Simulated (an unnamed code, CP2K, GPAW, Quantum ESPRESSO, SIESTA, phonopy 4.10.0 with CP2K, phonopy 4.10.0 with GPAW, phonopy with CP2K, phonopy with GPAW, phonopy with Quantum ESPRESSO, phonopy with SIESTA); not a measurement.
# HfO2 (P-6m2): frozen phonons in the unit cell, part 2 of 3

Is this structure of HfO2 (P-6m2) stable at the zone centre, and do the programs agree?

Quantum ESPRESSO 7.5; DFT LDA, scalar-relativistic, plane waves, JTH PAW pseudopotentials (first level; the others are named where they enter).

So far, highest optical zone-centre mode (no LO-TO term) (cm⁻¹): step 5 (force constants by phonopy, Quantum ESPRESSO LDA (own cell)) 716.

**8. Force constants by phonopy, GPAW LDA (own cell)**

Level of this step: DFT LDA, scalar-relativistic, plane waves, GPAW PAW setups (phonopy 4.10.0 with GPAW).

File phonons.py:

```python
import numpy as np
import phonopy

ph = phonopy.load('phonopy_disp.yaml', produce_fc=False, is_nac=False)
f = np.load('forces.npy')
ph.forces = f - f.mean(axis=1, keepdims=True)
ph.produce_force_constants()
ph.symmetrize_force_constants()
ph.run_qpoints([[0, 0, 0]])
print('THz', np.round(ph.qpoints.frequencies[0], 3))
ph.set_irreps([0, 0, 0], degeneracy_tolerance=0.05)
ph.show_irreps()
```

Started as:

```console
python phonons.py
```

The program printed:

```text
THz [-4.892 -4.892 -0.     0.     0.    11.942 11.942 16.802 21.501]

-------------------------------
  Irreducible representations
-------------------------------
q-point: [0. 0. 0.]
Point group: -6m2
Point group at q-point: -6m2

Original rotation matrices:

     1         2         3         4         5         6
 --------  --------  --------  --------  --------  --------
  1  0  0  -1  1  0   0 -1  0   1  0  0  -1  1  0   0 -1  0
  0  1  0  -1  0  0   1 -1  0   0  1  0  -1  0  0   1 -1  0
  0  0  1   0  0 -1   0  0  1   0  0 -1   0  0  1   0  0 -1

     7         8         9        10        11        12
 --------  --------  --------  --------  --------  --------
  0 -1  0   1  0  0  -1  1  0   0 -1  0   1  0  0  -1  1  0
 -1  0  0   1 -1  0   0  1  0  -1  0  0   1 -1  0   0  1  0
  0  0 -1   0  0  1   0  0 -1   0  0  1   0  0 -1   0  0  1

Transformation matrix:

 1.000  0.000  0.000
 0.000  1.000  0.000
 0.000  0.000  1.000

Rotation matrices after transformation matrix:

     E        S3        C3        sgh       C3        S3
 --------  --------  --------  --------  --------  --------
  1  0  0  -1  1  0   0 -1  0   1  0  0  -1  1  0   0 -1  0
  0  1  0  -1  0  0   1 -1  0   0  1  0  -1  0  0   1 -1  0
  0  0  1   0  0 -1   0  0  1   0  0 -1   0  0  1   0  0 -1

    C'2       sgv       C'2       sgv       C'2       sgv
 --------  --------  --------  --------  --------  --------
  0 -1  0   1  0  0  -1  1  0   0 -1  0   1  0  0  -1  1  0
 -1  0  0   1 -1  0   0  1  0  -1  0  0   1 -1  0   0  1  0
  0  0 -1   0  0  1   0  0 -1   0  0  1   0  0 -1   0  0  1

Character table:

  1 (  -4.892): E''
    ( 2,   0.0) ( 1,   0.0) ( 1, 180.0) ( 2, 180.0) ( 1, 180.0) ( 1,   0.0)
    ( 0,   0.0) ( 0,   0.0) ( 0,   0.0) ( 0,   0.0) ( 0,   0.0) ( 0,   0.0)

  3 (  -0.000): Not found. Try adjusting tolerance value in IRREPS.
    ( 3,   0.0) ( 2, 180.0) ( 0,   0.0) ( 1,   0.0) ( 0,   0.0) ( 2, 180.0)
    ( 1, 180.0) ( 1,   0.0) ( 1, 180.0) ( 1,   0.0) ( 1, 180.0) ( 1,   0.0)

  6 (  11.942): E'
    ( 2,   0.0) ( 1, 180.0) ( 1, 180.0) ( 2,   0.0) ( 1, 180.0) ( 1, 180.0)
    ( 0,   0.0) ( 0,   0.0) ( 0,   0.0) ( 0,   0.0) ( 0,   0.0) ( 0,   0.0)

  8 (  16.802): A2''
    ( 1,   0.0) ( 1, 180.0) ( 1,   0.0) ( 1, 180.0) ( 1,   0.0) ( 1, 180.0)
    ( 1, 180.0) ( 1,   0.0) ( 1, 180.0) ( 1,   0.0) ( 1, 180.0) ( 1,   0.0)

  9 (  21.501): A1'
    ( 1,   0.0) ( 1,   0.0) ( 1,   0.0) ( 1,   0.0) ( 1,   0.0) ( 1,   0.0)
    ( 1,   0.0) ( 1,   0.0) ( 1,   0.0) ( 1,   0.0) ( 1,   0.0) ( 1,   0.0)
```

Worked out from the results:

- highest optical zone-centre mode (no LO-TO term): 717.2 cm⁻¹
- lowest optical zone-centre mode: -163.2 cm⁻¹

No LO-TO term; unit eigenvectors of the mass-weighted matrix. The modes at Γ (shares of kinetic energy by element, %) (negative means imaginary):

```tsv
mode	frequency (cm⁻¹)	Hf %	O %
1	-163.2	0	100
2	-163.2	0	100
3	0.0	85	15
4	0.0	85	15
5	0.0	85	15
6	398.3	15	85
7	398.3	15	85
8	560.4	15	85
9	717.2	0	100
```

The highest optical mode goes from 715.7 cm⁻¹ in the first level to 717.2 cm⁻¹, in a cell 0.5 % larger.

**9. The two compared: Quantum ESPRESSO LDA JTH PAW 50 (own cell) and GPAW LDA 650 (own cell)**

Modes are matched by rank at each shared wavevector, so modes of unlike symmetry can be paired where their order differs.

Worked out from the results:

- root-mean-square difference: 2.38 cm⁻¹
- largest difference: 2.91 cm⁻¹

Mode numbers are those of the first run; the acoustic modes at Γ are left out. Frequencies side by side, by row:

```tsv
q (reciprocal lattice)	mode	Quantum ESPRESSO LDA JTH PAW 50 (own cell) (cm⁻¹)	GPAW LDA 650 (own cell) (cm⁻¹)
0 0 0	1	-160.3	-163.2
0 0 0	2	-160.3	-163.2
0 0 0	6	400.7	398.3
0 0 0	7	400.7	398.3
0 0 0	8	562.2	560.4
0 0 0	9	715.7	717.2
```

The largest difference on the solved modes is 2.9 cm⁻¹, 0.41 % of the first level's highest frequency.

**10. Atoms to rest in the given cell, CP2K LDA DZVP-MOLOPT-SR-GTH**

The cell is kept, and the atoms are brought to rest at this level, so that the force constants belong to its own geometry. Gaussian orbitals (DZVP-MOLOPT-SR-GTH) carry the states and a plane-wave grid the density; both limit the forces.

This step: DFT LDA, Gaussian and plane waves, DZVP-MOLOPT-SR-GTH basis, GTH pseudopotentials (CP2K 2026.2).

File relax.py:

```python
import os
import numpy as np
from ase.io import read, write
from ase.units import Rydberg
from ase.calculators.cp2k import CP2K
from ase.constraints import FixSymmetry
from ase.optimize import BFGS

INP = '''&FORCE_EVAL
 &DFT
  &XC
   &XC_FUNCTIONAL PADE
   &END
  &END
  &MGRID
   REL_CUTOFF 60
  &END
  &QS
   EPS_DEFAULT 1E-12
  &END
  &KPOINTS
   SCHEME MONKHORST-PACK 9 9 1
   GAMMA_CENTERED T
  &END
  &SCF
   EPS_SCF 2E-8
   SCF_GUESS ATOMIC
   ADDED_MOS 8
   &DIAGONALIZATION
   &END
   &MIXING
    METHOD BROYDEN_MIXING
    ALPHA 0.2
    NBUFFER 10
   &END
   &SMEAR
    METHOD FERMI_DIRAC
    ELECTRONIC_TEMPERATURE 300
   &END
  &END
 &END
&END'''

def calculator(label):
    return CP2K(command='mpirun -n 2 cp2k.psmp -s', label=label, xc=None, basis_set='DZVP-MOLOPT-SR-GTH', basis_set_file='BASIS_MOLOPT',
                potential_file='GTH_POTENTIALS', pseudo_potential='GTH-PADE', cutoff=1200 * Rydberg, max_scf=200,
                stress_tensor=False, print_level='MEDIUM', inp=INP)

atoms = read('POSCAR')
atoms.set_constraint(FixSymmetry(atoms, symprec=1e-3))
atoms.calc = calculator('relax')
opt = BFGS(atoms, trajectory='relax.traj')
if not opt.run(fmax=0.002, steps=80):
    raise RuntimeError('relaxation not converged')
print('cell', atoms.cell.cellpar().round(4), 'volume per atom', round(atoms.get_volume() / len(atoms), 4))
```

File POSCAR:

```
Hf O 
 1.0000000000000000
     3.0509342947592222    0.0000000000000000    0.0000000000000000
    -1.5254671223796110    2.6421866189724037    0.0000000000000000
     0.0000000000000000    0.0000000000000000   20.0000000000000000
 Hf  O  
   1   2
Direct
  0.3333333333333334  0.6666666666666666  0.5000000000000000
  0.6666666666666666  0.3333333333333334  0.5572309000000000
  0.6666666666666666  0.3333333333333334  0.4427691000000000
```

Started as:

```console
python relax.py
```

The program printed:

```text
[clock times left out]
Step          Energy          fmax
BFGS:    0    -2225.055804        0.106160
BFGS:    1    -2225.056056        0.060034
BFGS:    2    -2225.056174        0.000255
cell [  3.0509   3.0509  20.      90.      90.     120.    ] volume per atom 53.7409
```

Hardly anything moved in the relaxation; the energy changed by under 0.2 meV an atom.

Worked out from the results:

| Item | Value |
| --- | --- |
| area per atom | 2.687 Å² |

The free energy falls by 0.1 meV an atom, and the optimiser's largest gradient ends at 2.6e-4 eV/Å.

**11. Forces on displaced atoms, CP2K LDA DZVP-MOLOPT-SR-GTH**

In this tall cell the chosen directions point almost along c, so the in-plane shifts are only some thousandths of an Å and the in-plane and shear modes carry more noise.

File forces.py:

```python
import os
import numpy as np
from ase.io import read, write
from ase.units import Rydberg
from ase.calculators.cp2k import CP2K
from glob import glob

INP = '''&FORCE_EVAL
 &DFT
  &XC
   &XC_FUNCTIONAL PADE
   &END
  &END
  &MGRID
   REL_CUTOFF 60
  &END
  &QS
   EPS_DEFAULT 1E-12
  &END
  &KPOINTS
   SCHEME MONKHORST-PACK 9 9 1
   GAMMA_CENTERED T
  &END
  &SCF
   EPS_SCF 2E-8
   SCF_GUESS ATOMIC
   ADDED_MOS 8
   &DIAGONALIZATION
   &END
   &MIXING
    METHOD BROYDEN_MIXING
    ALPHA 0.2
    NBUFFER 10
   &END
   &SMEAR
    METHOD FERMI_DIRAC
    ELECTRONIC_TEMPERATURE 300
   &END
  &END
 &END
&END'''

def calculator(label):
    return CP2K(command='mpirun -n 2 cp2k.psmp -s', label=label, xc=None, basis_set='DZVP-MOLOPT-SR-GTH', basis_set_file='BASIS_MOLOPT',
                potential_file='GTH_POTENTIALS', pseudo_potential='GTH-PADE', cutoff=1200 * Rydberg, max_scf=200,
                stress_tensor=False, print_level='MEDIUM', inp=INP)

forces = []
for name in sorted(glob('POSCAR-*')):
    atoms = read(name, format='vasp')
    atoms.calc = calculator(name.replace('POSCAR', 'disp'))
    forces.append(atoms.get_forces())
    print(name, 'energy', round(atoms.get_potential_energy(), 6), 'eV  largest force', round(float(abs(forces[-1]).max()), 5), 'eV/A', flush=True)
    atoms.calc.close()
np.save('forces.npy', np.array(forces))
```

File POSCAR:

```
Hf O 
 1.0000000000000000
     3.0509342947592222    0.0000000000000000    0.0000000000000000
    -1.5254671223796110    2.6421866189724037    0.0000000000000000
     0.0000000000000000    0.0000000000000000   20.0000000000000000
 Hf  O  
   1   2
Direct
  0.3333333333333333  0.6666666666666666  0.5000000000000000
  0.6666666666666666  0.3333333333333333  0.5574054000000001
  0.6666666666666666  0.3333333333333333  0.4425946000000000
```

File displace.py:

```python
import phonopy
from phonopy.interface.calculator import read_crystal_structure, write_supercells_with_displacements

cell, info = read_crystal_structure('POSCAR', interface_mode='vasp')
ph = phonopy.Phonopy(cell, supercell_matrix=[1, 1, 1], primitive_matrix='P')
ph.generate_displacements(distance=0.02)
write_supercells_with_displacements('vasp', ph.supercell, ph.supercells_with_displacements)
ph.save('phonopy_disp.yaml')
print(len(ph.supercells_with_displacements), 'displaced supercells of', len(ph.supercell), 'atoms')
```

Started as:

```console
python displace.py
python forces.py
```

The program printed:

```text
POSCAR-001 energy -2225.050051 eV  largest force 0.61227 eV/A
POSCAR-002 energy -2225.051725 eV  largest force 0.44657 eV/A
POSCAR-003 energy -2225.051667 eV  largest force 0.45601 eV/A
```

Worked out from the results:

```
net force left over, by displaced cell : 1.00e-5, 0.0034, 0.00295 eV/Å
```

The largest force components lie between 0.45 and 0.61 eV/Å.

**12. Force constants by phonopy, CP2K LDA DZVP-MOLOPT-SR-GTH**

phonons.py is that of step 8.

Started as:

```console
python phonons.py
```

The program printed:

```text
THz [-6.175 -6.175 -0.     0.     0.    11.663 11.663 16.702 21.462]

-------------------------------
  Irreducible representations
-------------------------------
q-point: [0. 0. 0.]
Point group: -6m2
Point group at q-point: -6m2

Original rotation matrices:

     1         2         3         4         5         6
 --------  --------  --------  --------  --------  --------
  1  0  0  -1  1  0   0 -1  0   1  0  0  -1  1  0   0 -1  0
  0  1  0  -1  0  0   1 -1  0   0  1  0  -1  0  0   1 -1  0
  0  0  1   0  0 -1   0  0  1   0  0 -1   0  0  1   0  0 -1

     7         8         9        10        11        12
 --------  --------  --------  --------  --------  --------
[...]
Transformation matrix:

 1.000  0.000  0.000
 0.000  1.000  0.000
 0.000  0.000  1.000

Rotation matrices after transformation matrix:

     E        S3        C3        sgh       C3        S3
 --------  --------  --------  --------  --------  --------
[...]
C'2       sgv       C'2       sgv       C'2       sgv
 --------  --------  --------  --------  --------  --------
[...]
-1  0  0   1 -1  0   0  1  0  -1  0  0   1 -1  0   0  1  0
  0  0 -1   0  0  1   0  0 -1   0  0  1   0  0 -1   0  0  1

Character table:

  1 (  -6.175): E''
    ( 2,   0.0) ( 1,   0.0) ( 1, 180.0) ( 2, 180.0) ( 1, 180.0) ( 1,   0.0)
    ( 0,   0.0) ( 0,   0.0) ( 0,   0.0) ( 0,   0.0) ( 0,   0.0) ( 0,   0.0)

  3 (  -0.000): Not found. Try adjusting tolerance value in IRREPS.
    ( 3,   0.0) ( 2, 180.0) ( 0,   0.0) ( 1,   0.0) ( 0,   0.0) ( 2, 180.0)
[...]
6 (  11.663): E'
[...]
8 (  16.702): A2''
[...]
9 (  21.462): A1'
    ( 1,   0.0) ( 1,   0.0) ( 1,   0.0) ( 1,   0.0) ( 1,   0.0) ( 1,   0.0)
    ( 1,   0.0) ( 1,   0.0) ( 1,   0.0) ( 1,   0.0) ( 1,   0.0) ( 1,   0.0)
```

Worked out from the results:

| Quantity | Value |
| --- | --- |
| highest optical zone-centre mode (no LO-TO term) | 715.9 cm⁻¹ |
| lowest optical zone-centre mode | -206.0 cm⁻¹ |

No LO-TO term; unit eigenvectors of the mass-weighted matrix. The modes at Γ (shares of kinetic energy by element, %) (negative means imaginary):

```tsv
mode	frequency (cm⁻¹)	Hf %	O %
1	-206.0	0	100
2	-206.0	0	100
3	0.0	85	15
4	0.0	85	15
5	0.0	85	15
6	389.0	15	85
7	389.0	15	85
8	557.1	15	85
9	715.9	0	100
```

Displacements in mode 2 (-206.0 cm⁻¹), the largest set to 1:
```
Hf1  0.00  0.00  0.00
O2  -0.27 -1.00  0.00
O3   0.27  1.00  0.00
```

Displacements in mode 9 (715.9 cm⁻¹), the largest set to 1:
```
Hf1  0.00  0.00  0.00
O2   0.00  0.00  1.00
O3   0.00  0.00 -1.00
```

The highest optical mode goes from 715.7 cm⁻¹ in the first level to 715.9 cm⁻¹ in the same cell.

**13. The two compared: Quantum ESPRESSO LDA JTH PAW 50 (own cell) and CP2K LDA DZVP-MOLOPT-SR-GTH 1200**

Modes are paired by rank here, not by symmetry.

Numbers from this step:

| Property | Result |
| --- | --- |
| root-mean-square difference | 27.33 cm⁻¹ |
| largest difference | 45.72 cm⁻¹ |

Mode numbers are those of the first run; the acoustic modes at Γ are left out. Frequencies side by side, by row:

```tsv
q (reciprocal lattice)	mode	Quantum ESPRESSO LDA JTH PAW 50 (own cell) (cm⁻¹)	CP2K LDA DZVP-MOLOPT-SR-GTH 1200 (cm⁻¹)
0 0 0	1	-160.3	-206
0 0 0	2	-160.3	-206
0 0 0	6	400.7	389
0 0 0	7	400.7	389
0 0 0	8	562.2	557.1
0 0 0	9	715.7	715.9
```

The largest difference on the solved modes is 45.7 cm⁻¹, 6.4 % of the first level's highest frequency, between 160i and 206i cm⁻¹ as paired by rank.

**14. Relaxing the atoms, SIESTA LDA DZP**

The cell is kept, and the atoms are brought to rest at this level, so that the force constants belong to its own geometry. Strictly confined atomic orbitals (DZP) keep the basis small; forces then carry an error of the basis and a ripple from the real-space grid.

This step: DFT LDA, numerical atomic orbitals (DZP), PseudoDojo norm-conserving pseudopotentials converted to PSML (SIESTA 5.4.2).

File relax.py:

```python
import os
import numpy as np
from ase.io import read, write
from ase.units import Rydberg
from ase.calculators.siesta import Siesta
from ase.calculators.siesta.parameters import Species
from ase.constraints import FixSymmetry
from ase.optimize import BFGS

def calculator(label):
    return Siesta(label='siesta', directory=label, command='mpirun -n 2 siesta < PREFIX.fdf > PREFIX.out', xc='PW92', basis_set='DZP',
                  energy_shift=0.002 * Rydberg, mesh_cutoff=800 * Rydberg, spin='non-polarized', pseudo_path=os.path.abspath('pseudo'), symlink_pseudos=True,
                  species=[Species(symbol=e, basis_set='DZP', pseudopotential=e + '.psml') for e in ['Hf', 'O']],
                  fdf_arguments={'kgrid.MonkhorstPack': ['9 0 0 0.0', '0 9 0 0.0', '0 0 1 0.0'], 'SCF.DM.Tolerance': 1e-6, 'MaxSCFIterations': 200, 'SCF.MustConverge': True,
                                 'ElectronicTemperature': '0.01 eV', 'SCF.Mixer.Weight': 0.2, 'SCF.Mixer.History': 8, 'Diag.ParallelOverK': True,
                                 'Grid.CellSampling': ['0.5 0.5 0.0', '0.5 0.0 0.5', '0.0 0.5 0.5']})

atoms = read('POSCAR')
atoms.set_constraint(FixSymmetry(atoms, symprec=1e-3))
atoms.calc = calculator('relax')
opt = BFGS(atoms, trajectory='relax.traj')
if not opt.run(fmax=0.002, steps=80):
    raise RuntimeError('relaxation not converged')
print('cell', atoms.cell.cellpar().round(4), 'volume per atom', round(atoms.get_volume() / len(atoms), 4))
```

File POSCAR:

```
Hf O 
 1.0000000000000000
     3.0509342947592222    0.0000000000000000    0.0000000000000000
    -1.5254671223796110    2.6421866189724037    0.0000000000000000
     0.0000000000000000    0.0000000000000000   20.0000000000000000
 Hf  O  
   1   2
Direct
  0.3333333333333334  0.6666666666666666  0.5000000000000000
  0.6666666666666666  0.3333333333333334  0.5572309000000000
  0.6666666666666666  0.3333333333333334  0.4427691000000000
```

Started as:

```console
python relax.py
```

The program printed:

```text
[clock times left out]
Step          Energy          fmax
BFGS:    0    -2437.280328        0.395501
BFGS:    1    -2437.283799        0.219189
BFGS:    2    -2437.285363        0.004057
BFGS:    3    -2437.285364        0.000040
cell [  3.0509   3.0509  20.      90.      90.     120.    ] volume per atom 53.7409
```

Step by step:

```tsv
step	energy less that of the first step (eV)	largest force (eV/Å)
1	0.0000	0.3955
2	-0.0035	0.2192
3	-0.0050	0.0041
4	-0.0050	0.0000
```

The atoms that moved most (Å):

```tsv
atom	dx	dy	dz	length
O2	0.000	0.000	0.013	0.013
O3	0.000	0.000	-0.013	0.013
```

The relaxed structure:

```
CELL_PARAMETERS angstrom
3.05093 0.00000 0.00000
-1.52547 2.64219 0.00000
0.00000 0.00000 20.00000
ATOMIC_POSITIONS crystal
Hf 0.33333 0.66667 0.50000
O 0.66667 0.33333 0.55787
O 0.66667 0.33333 0.44213
```

The free energy falls by 1.7 meV an atom, and the optimiser's largest gradient ends at 4.0e-5 eV/Å.

(Continued in part 3 of 3.)

[Host names and launcher messages were left out of these logs when they were recorded.]

[Logs are printed without paths, hosts, clocks, repeated set-up lines and the standing remarks that a program may print on its own settings, such as how far it seeks lower states.]

[Hosts, paths, dates, database ids (printed as entryN), source tags and the programs' standing remarks are cut or masked in the printed files.]
